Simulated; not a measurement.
# KSrH3 (model cell, started as cubic perovskite with Sr in the octahedra): a soft mode frozen in, part 2 of 3

Aim: this structure of KSrH3 (model cell, started as cubic perovskite with Sr in the octahedra) is to be tested for unstable modes, and one is followed downhill.

DFT PBEsol, scalar-relativistic, plane waves, PAW; PAW set soft_1.

So far, highest frequency on the path or at a solved wavevector (cm⁻¹): step 2 (the dispersion) 1303. Also lowest frequency on the path (cm⁻¹): step 2 -354.

The structure was built from a prototype and need not be the compound's stable phase.

### 6. Relaxing from the distorted cell

Starting from the lowest point found, all atoms and the cell are let go, so that strain and other modes of the same symmetry can join in.

Contents of input.yaml:

```yaml
crystal:
  lattice:
    - [-4.7212170871, 0.0, 0.0]
    - [0.0, -4.7212170871, -4.7212170871]
    - [0.0, -4.7212170871, 4.7212170871]
  atoms:
    - { symbol: K, position: [0.0, 0.5, 0.5] }
    - { symbol: K, position: [0.0, 1.0, 0.0] }
    - { symbol: Sr, position: [0.5, 0.0, 0.5] }
    - { symbol: Sr, position: [0.5, 0.5, 0.0] }
    - { symbol: H, position: [0.5, 0.686457063, 0.686457063] }
    - { symbol: H, position: [0.5, 0.313542937, 0.313542937] }
    - { symbol: H, position: [0.5, 0.813542937, 0.186457063] }
    - { symbol: H, position: [0.5, 0.186457063, 0.813542937] }
    - { symbol: H, position: [0.0, 0.0, 0.5] }
    - { symbol: H, position: [0.0, 0.5, 0.0] }
kpoints:
  mp_grid: { grid: [4, 4, 4] }
hamiltonian:
  xc: pbesol
  pseudopotentials: { kind: paw, paw: { folder: soft_1 }, xc_functional: pbe }
scf:
  occupations: { method: fixed }
output:
  forces: true
  stress: true
  eigenvalues: true
  write_density: true
  write_potential: true
  elf: true
  volumetric_format: npy
relax:
  adjacent_minimum: "off"
  f_tol: 0.002
  max_steps: 120
  cell: { stress_tol: 0.03 }
```

Run with:

```console
> dft run input.yaml --threads 4 --pin off --max-ram 16384MiB --backend cpu --events-out ev --progress --plain --runs-dir out
```

Numbers of over 12 decimals in the logs are rounded to 6 here.

The log of the run:

```text
[...]
Crystal: 10 atoms, lattice volume = 210.471 Å³
Basis set: ecut = 420 eV, 4151 PW (Γ), exchange–correlation on 64×90×90 points (8 copies of the dense FFT grid, shifted against one another)
Bands: 32, of which v1, the nominal top of the filled ones, is band 22 counted from 1 (21 counted from 0)
Symmetry: 16 space group operations
[...]
k-points: 18 of 64
[...]
SCF iter   1: F=—  HF=-10115.603265 eV  |F-HF|=—  |Δ(HF+E_count)|=         —  Δρ=4.61e-2  dr2=6.07e0  ethr=3.10e-3  ⟨swp⟩=5.6  Hψ=2381  notcnv=0  defer=121
[...]
SCF iter   7: F=-10113.571602 eV  HF=-10113.571602 eV  |F-HF|=5.77e-8  |Δ(HF+E_count)|=   6.78e-7  Δρ=5.85e-6  dr2=6.53e-8  ethr=2.27e-10  ⟨swp⟩=22.9  Hψ=6394  notcnv=0
SCF 1 converged in 7 iterations: F = -10113.571602 eV  dr2 = 6.53e-8
[...]
relax step   1: F+E_penalty+E_count = -10113.57160196 eV  Δ(F+E_penalty+E_count) = +0.000e0 eV  max|allowed force component| = 3.084e-2 eV/Å  Δτ_max = 0.0000 Å  P = -0.549 GPa  Ω = 210.471 Å³  (7 SCF iters, dr2 threshold 1.00e-7 eV, accepted)
Crystal: 10 atoms, lattice volume = 204.336 Å³
Basis set: ecut = 420 eV, 3987 PW (Γ), exchange–correlation on 64×90×90 points (8 copies of the dense FFT grid, shifted against one another)
[...]
iter 1 solved again at ethr=4.69e-5 eV; its pass at ethr=3.10e-3 eV (dr2=2.06e-2 eV) is discarded
[...]
SCF iter   5: F=-10113.599879 eV  HF=-10113.599879 eV  |F-HF|=4.03e-8  |Δ(HF+E_count)|=   3.57e-6  Δρ=7.64e-6  dr2=9.38e-8  ethr=2.27e-9  ⟨swp⟩=20.4  Hψ=5989  notcnv=0
SCF 2 converged in 5 iterations: F = -10113.599879 eV  dr2 = 9.38e-8
relax step   2: F+E_penalty+E_count = -10113.59987875 eV  Δ(F+E_penalty+E_count) = -2.828e-2 eV  max|allowed force component| = 1.904e-2 eV/Å  Δτ_max = 0.0587 Å  P = -0.061 GPa  Ω = 204.336 Å³  energy of the carried Pulay correction = +1.443e-3 eV  (5 SCF iters, dr2 threshold 1.00e-6 eV, accepted)
Crystal: 10 atoms, lattice volume = 203.076 Å³
Basis set: ecut = 420 eV, 3971 PW (Γ), exchange–correlation on 64×90×90 points (8 copies of the dense FFT grid, shifted against one another)
[...]
SCF iter   5: F=-10113.602798 eV  HF=-10113.602798 eV  |F-HF|=2.96e-9  |Δ(HF+E_count)|=   1.68e-6  Δρ=4.00e-6  dr2=2.82e-8  ethr=1.38e-10  ⟨swp⟩=17.7  Hψ=5931  notcnv=0
the search or the solves at the SCF's close seem to have found levels that the self-consistency loop had missed (the run counts 1). By its estimate they hold under 1e-12 electrons; where the run keeps them, the occupations were computed again with them
SCF 3 converged in 5 iterations: F = -10113.602798 eV  dr2 = 2.82e-8
relax step   3: F+E_penalty+E_count = -10113.60279786 eV  Δ(F+E_penalty+E_count) = -2.919e-3 eV  max|allowed force component| = 1.332e-2 eV/Å  Δτ_max = 0.0538 Å  P = -0.047 GPa  Ω = 203.076 Å³  energy of the carried Pulay correction = +1.744e-3 eV  (5 SCF iters, dr2 threshold 6.09e-8 eV, accepted)
[...]
relax step   4: F+E_penalty+E_count = -10113.60325815 eV  Δ(F+E_penalty+E_count) = -4.603e-4 eV  max|allowed force component| = 1.858e-3 eV/Å  Δτ_max = 0.0168 Å  P = +0.016 GPa  Ω = 202.813 Å³  energy of the carried Pulay correction = +1.807e-3 eV  (5 SCF iters, dr2 threshold 1.11e-8 eV, accepted)
[...]
SCF iter   6: F=-10113.601805 eV  HF=-10113.601805 eV  |F-HF|=0.00e0  |Δ(HF+E_count)|=  2.36e-11  Δρ=7.47e-8  dr2=1.04e-11  ethr=1.00e-12  ⟨swp⟩=6.1  Hψ=2257  notcnv=0
SCF 5 converged in 6 iterations: F = -10113.601805 eV  dr2 = 1.04e-11
relax step   5: F+E_penalty+E_count = -10113.60180464 eV  Δ(F+E_penalty+E_count) = +1.454e-3 eV  max|allowed force component| = 1.971e-3 eV/Å  Δτ_max = 0.0000 Å  P = +0.010 GPa  Ω = 202.813 Å³  stress off target by 1.06e-2 GPa  SCF on the basis re-selected at this cell (its energy is not comparable with the rows above)  (6 SCF iters)
basis re-selected at this cell: Δ(F+E_penalty+E_count) = +1.454e-3 eV, ΔP = -0.007 GPa vs the last step (what re-selecting the basis moved, of the pressure what is left beyond the Pulay correction that the steps carried, after the strain that the cell walked since its last selection, with what the two solves' SCF thresholds leave and, on support functions, any second-order correction that the steps lacked; it is no m [...]
SCF converged after 6 iterations
Free energy (F): -10113.601805 eV
[...]
Internal energy: -10113.601805 eV  (E = F + TS)
E sigma→0 (E₀):  -10113.601805 eV
Fermi energy:    2.130479 eV
[...]
--- Forces (eV/Å), atoms counted from 1 ---
  atom   1  K      0.00000000    -0.00000000    -0.00000000
  atom   2  K     -0.00000000     0.00000000     0.00000000
  atom   3  Sr    -0.00000000     0.00000000     0.00000000
  atom   4  Sr    -0.00000000     0.00000000     0.00000000
  atom   5  H      0.00000000     0.00197149    -0.00000000
  atom   6  H     -0.00000000    -0.00197149     0.00000000
  atom   7  H     -0.00000000     0.00000000    -0.00197149
  atom   8  H      0.00000000    -0.00000000     0.00197149
  atom   9  H     -0.00000000    -0.00000000     0.00000000
  atom  10  H      0.00000000     0.00000000     0.00000000
  max |Σ_I F_I| component: 5.42e-20 eV/Å
--- Stress (GPa, compression-positive) ---
        0.007510       0.000000      -0.000000
       -0.000000       0.010558       0.000000
       -0.000000       0.000000       0.010558
  P = ⅓ Tr σ = 0.0095 GPa (0.095 kbar)
--- Band table (eV; the first three rows and the last of 18) ---
  k-point 0: bands = [... 18 lower, 1.0056, 1.0849, 2.1305, 2.1305, 4.8994, 6.7936, 6.7936, 7.8648, ... 6 higher]
  k-point 1: bands = [... 18 lower, 1.0916, 1.1494, 1.8795, 1.9943, 5.2790, 6.9482, 6.9763, 7.0978, ... 6 higher]
  k-point 2: bands = [... 18 lower, 1.2278, 1.2278, 1.7540, 1.7540, 6.0903, 6.0903, 7.3612, 7.3612, ... 6 higher]
  k-point 17: bands = [... 18 lower, 1.7556, 1.7556, 1.7765, 1.7765, 4.4844, 4.4844, 6.4235, 6.4235, ... 6 higher]
--- Relaxed structure (4 steps of the walk, 4 accepted, 1 SCFs on fresh bases) ---
  F+E_penalty+E_count = -10113.60180464 eV   max|allowed force component| = 1.971e-3 eV/Å   (the final SCF, on the basis selected at the relaxed cell)
  cell:  # Å, volume = 202.8131 Å³
    - [-4.758791, 0, 0]
    - [0, -4.616200, -4.616200]
    - [0, -4.616200, 4.616200]
  atoms:
    - { symbol: K, position: [0, 0.500000, 0.500000] }
    - { symbol: K, position: [0, 1.000000, 0.0] }
    - { symbol: Sr, position: [0.500000, 0.0, 0.500000] }
    - { symbol: Sr, position: [0.500000, 0.500000, 0.0] }
    - { symbol: H, position: [0.500000, 0.676321, 0.676321] }
    - { symbol: H, position: [0.500000, 0.323679, 0.323679] }
    - { symbol: H, position: [0.500000, 0.823679, 0.176321] }
    - { symbol: H, position: [0.500000, 0.176321, 0.823679] }
    - { symbol: H, position: [0, 0.0, 0.500000] }
    - { symbol: H, position: [0, 0.500000, 0.0] }
```

Run time: 12 s. Hardware: 4 threads of Arm Neoverse V1, shared host; peak memory 0.56 GiB; 47 s of CPU time.

Step by step:

```csv
step,energy less that of the first step (eV),largest force component (eV/Å),pressure (GPa),volume (Å³)
1,0.0000,0.0308,-0.55,210.47
2,-0.0283,0.0190,-0.06,204.34
3,-0.0312,0.0133,-0.05,203.08
4,-0.0317,0.0019,0.02,202.81
5*,-0.0302,0.0020,0.01,202.81
```

Relaxation steps marked * repeat the geometry before them on a plane-wave basis chosen anew for their cell, so energy and pressure can jump there.

Forces are held to the 16 operations that the run works with; a distortion that breaks them can't arise in this run.

```csv
cell as run,before,after,change
a (Å),4.721,4.759,+0.8 %
b (Å),6.677,6.528,-2.2 %
c (Å),6.677,6.528,-2.2 %
volume (Å³/atom),21.05,20.28,-3.6 %
```

The atoms that moved most (Å, as changes of fractional coordinates times the final cell):

```csv
atom,dx,dy,dz,length
H5,0.000,0.094,0.000,0.094
H6,0.000,-0.094,0.000,0.094
H7,0.000,0.000,-0.094,0.094
H8,0.000,0.000,0.094,0.094
```

Final coordinates:

```cif
data_structure
_symmetry_space_group_name_H-M 'P 1'
_symmetry_Int_Tables_number 1
_cell_length_a 4.7588
_cell_length_b 6.5283
_cell_length_c 6.5283
_cell_angle_alpha 90.000
_cell_angle_beta 90.000
_cell_angle_gamma 90.000
_cell_volume 202.81
loop_
_atom_site_label
_atom_site_type_symbol
_atom_site_fract_x
_atom_site_fract_y
_atom_site_fract_z
_atom_site_occupancy
K1 K 0.00000 0.50000 0.50000 1
K2 K 0.00000 0.00000 0.00000 1
Sr3 Sr 0.50000 0.00000 0.50000 1
Sr4 Sr 0.50000 0.50000 0.00000 1
H5 H 0.50000 0.67632 0.67632 1
H6 H 0.50000 0.32368 0.32368 1
H7 H 0.50000 0.82368 0.17632 1
H8 H 0.50000 0.17632 0.82368 1
H9 H 0.00000 0.00000 0.50000 1
H10 H 0.00000 0.50000 0.00000 1
```

This step gave:

* pressure: 0.009542 GPa
* gap on the k-mesh: 2.354 eV
* volume per atom: 20.28 Å³

Electrostatic potential energy in the ac plane at fractional y = 0.000, with atoms of K and Sr and H within 0.2 Å of it. With pseudopotentials it is smooth inside the atoms' cores, unlike the true potential.

Ten even steps from '0' (-97 eV) to '9' (7 eV), each cell a mean:
```
45799999999865
67899999999986
88999999999998
99999999999999
99999999999999
99999999999999
99999887899999
99998732589999
78998300068998
68998300058997
89998510279999
99999876789999
99999988999999
99999999999999
99999999999999
99999999999999
78899999999987
56799999999875
45799999999864
```
Columns run along a (4.8 Å; values clipped at the 3rd and 97th percentile), rows up along c (6.5 Å). Atoms in or near the plane, at fractional coordinates: K at (0.00, 0.00), Sr at (0.50, 0.50), H at (0.00, 0.50).

ELF in the ac plane at fractional y = 0.000, with atoms of K and Sr and H within 0.2 Å of it. It is the smooth field of the valence electrons, not physical close to the nuclei.

Values in units of 1e-1, 19 rows by 14 columns, each cell a mean:
```
7.4 8.5 8.4 4.5 0.5 0.4 1.0 1.2 0.7 0.3 1.5 6.8 8.6 8.1
8.6 8.5 7.1 2.4 0.4 1.3 3.4 4.0 2.6 0.7 0.6 4.6 7.9 8.6
7.3 6.3 3.5 0.6 0.6 3.0 6.0 6.6 5.0 1.7 0.3 1.6 4.8 6.9
2.1 1.4 0.5 0.2 0.9 3.1 4.8 5.1 4.2 2.1 0.4 0.3 0.8 1.8
0.4 0.3 0.2 0.2 0.4 0.8 1.1 1.2 1.0 0.7 0.3 0.2 0.3 0.3
4.7 3.7 1.5 0.3 0.3 0.9 1.8 2.1 1.5 0.6 0.2 0.6 2.4 4.3
9.6 8.8 4.3 0.5 1.5 4.6 6.8 7.2 6.1 3.3 0.7 1.5 6.6 9.4
9.9 9.8 6.2 1.1 4.6 8.0 8.3 8.0 8.4 7.2 2.4 2.4 8.4 9.9
9.9 9.9 6.9 1.9 6.6 8.2 5.0 2.7 6.7 8.3 4.2 3.1 8.9 9.9
9.9 9.9 7.0 2.0 6.9 8.1 3.7 1.2 6.0 8.3 4.5 3.2 8.9 9.9
9.9 9.8 6.6 1.5 5.7 8.3 7.3 6.2 7.9 7.9 3.3 2.8 8.7 9.9
9.9 9.5 5.3 0.8 2.7 6.7 8.2 8.3 7.8 5.4 1.2 1.9 7.7 9.9
7.5 6.2 2.6 0.4 0.5 2.0 3.7 4.1 3.0 1.3 0.3 0.9 4.2 7.1
1.3 1.0 0.5 0.2 0.3 0.6 0.9 1.0 0.8 0.5 0.2 0.3 0.7 1.2
0.6 0.4 0.2 0.2 0.8 2.0 2.9 3.1 2.6 1.5 0.4 0.2 0.3 0.5
5.5 4.2 1.8 0.3 0.8 3.5 6.2 6.7 5.3 2.2 0.4 0.7 2.8 5.0
8.5 8.0 5.9 1.5 0.4 2.0 4.7 5.4 3.7 1.1 0.4 3.3 7.1 8.4
8.2 8.6 8.0 3.7 0.5 0.7 1.7 2.1 1.3 0.4 1.1 6.1 8.5 8.5
6.2 8.1 8.5 5.1 0.7 0.3 0.6 0.7 0.4 0.3 1.9 7.3 8.6 7.4
```
Columns run along a (4.8 Å), rows up along c (6.5 Å). Atoms in or near the plane, at fractional coordinates: K at (0.00, 0.00), Sr at (0.50, 0.50), H at (0.00, 0.50).

Valence density in the ac plane at fractional y = 0.000, with atoms of K and Sr and H within 0.2 Å of it. It is the smooth field of the valence electrons, not physical close to the nuclei.

Ten even steps from '_' (0.0 e/Å³) to '@' (4.2 e/Å³), each cell a mean:
```
@@##::________________..==%%
++--..__________________::==
..________________________..
____________________________
____________________________
____________________________
____________......__________
__________::==++--..________
::..____..==++++++--______..
--..____..==++==++--______::
..______..--++++++::______..
__________..::--::__________
____________________________
____________________________
____________________________
____________________________
--::____________________..::
%%++::__________________--##
@@%%--________________..++@@
```
Columns run along a (4.8 Å), rows up along c (6.5 Å). Atoms in or near the plane, at fractional coordinates: K at (0.00, 0.00), Sr at (0.50, 0.50), H at (0.00, 0.50).

The distorted start has space group P4/mbm; the relaxation ends in P4/mbm.

### 7. The new phase in its own primitive cell

The relaxed structure is symmetrised, reduced to its primitive cell and relaxed tightly, as its phonons need.

Contents of input.yaml:

```yaml
crystal:
  lattice:
    - [6.5282932236, 0.0, 0.0]
    - [0.0, 6.5282932236, 0.0]
    - [0.0, 0.0, 4.7587907407]
  atoms:
    - { symbol: K, position: [0.5, 0.0, 0.0] }
    - { symbol: K, position: [0.0, 0.5, 0.0] }
    - { symbol: Sr, position: [0.0, 0.0, 0.5] }
    - { symbol: Sr, position: [0.5, 0.5, 0.5] }
    - { symbol: H, position: [0.6763213057, 0.1763213057, 0.5] }
    - { symbol: H, position: [0.3236786943, 0.8236786943, 0.5] }
    - { symbol: H, position: [0.8236786943, 0.6763213057, 0.5] }
    - { symbol: H, position: [0.1763213057, 0.3236786943, 0.5] }
    - { symbol: H, position: [0.0, 0.0, 0.0] }
    - { symbol: H, position: [0.5, 0.5, 0.0] }
kpoints:
  mp_grid: { grid: [4, 4, 6] }
hamiltonian:
  xc: pbesol
  pseudopotentials: { kind: paw, paw: { folder: soft_1 }, xc_functional: pbe }
scf:
  occupations: { method: fixed }
output:
  forces: true
  stress: true
  eigenvalues: true
relax:
  adjacent_minimum: "off"
  f_tol: 0.001
  max_steps: 60
  cell: { stress_tol: 0.01 }
```

The log of the run:

```text
[...]
Crystal: 10 atoms, lattice volume = 202.813 Å³
Basis set: ecut = 420 eV, 3963 PW (Γ), exchange–correlation on 90×90×64 points (8 copies of the dense FFT grid, shifted against one another)
Bands: 32, of which v1, the nominal top of the filled ones, is band 22 counted from 1 (21 counted from 0)
Symmetry: 16 space group operations
[...]
k-points: 24 of 96
[...]
atoms:
    - { symbol: K, position: [0.5, 0, 0.0] }
    - { symbol: K, position: [0, 0.5, 0.0] }
    - { symbol: Sr, position: [0, 0, 0.5] }
    - { symbol: Sr, position: [0.5, 0.5, 0.5] }
    - { symbol: H, position: [0.676017, 0.176017, 0.5] }
    - { symbol: H, position: [0.323983, 0.823983, 0.5] }
    - { symbol: H, position: [0.823983, 0.676017, 0.5] }
    - { symbol: H, position: [0.176017, 0.323983, 0.5] }
    - { symbol: H, position: [0, 0, 0.0] }
    - { symbol: H, position: [0.5, 0.5, 0.0] }
[key lines of the parts left out:]
SCF converged after 6 iterations
Free energy (F): -10113.602037 eV
Fermi energy:    2.129346 eV
P = ⅓ Tr σ = -0.0068 GPa (-0.068 kbar)
```

It took 9.4 s on 4 threads; peak memory 0.57 GiB; 36 s of CPU time.

Little changed from the start: no atom moved by 0.005 Å and no cell edge by 0.1 %.

This step gave:

```yaml
pressure: -0.006754 GPa
gap_on_the_k_mesh: 2.353 eV
volume_per_atom: 20.29 Å³
direct_gap_on_mesh: 2.709 eV
```

The largest force component left is 0.50 meV/Å and the pressure is -0.007 GPa, within the tolerances set. The cell now holds 20.29 Å³/atom.

(Part 2 of 3 ends here.)

[Logs are printed without paths, hosts, clocks, repeated set-up lines and the standing remarks that a program may print on its own settings, such as how far it seeks lower states.]

[Hosts, paths, dates, database ids (printed as entryN), source tags and the programs' standing remarks are cut or masked in the printed files.]
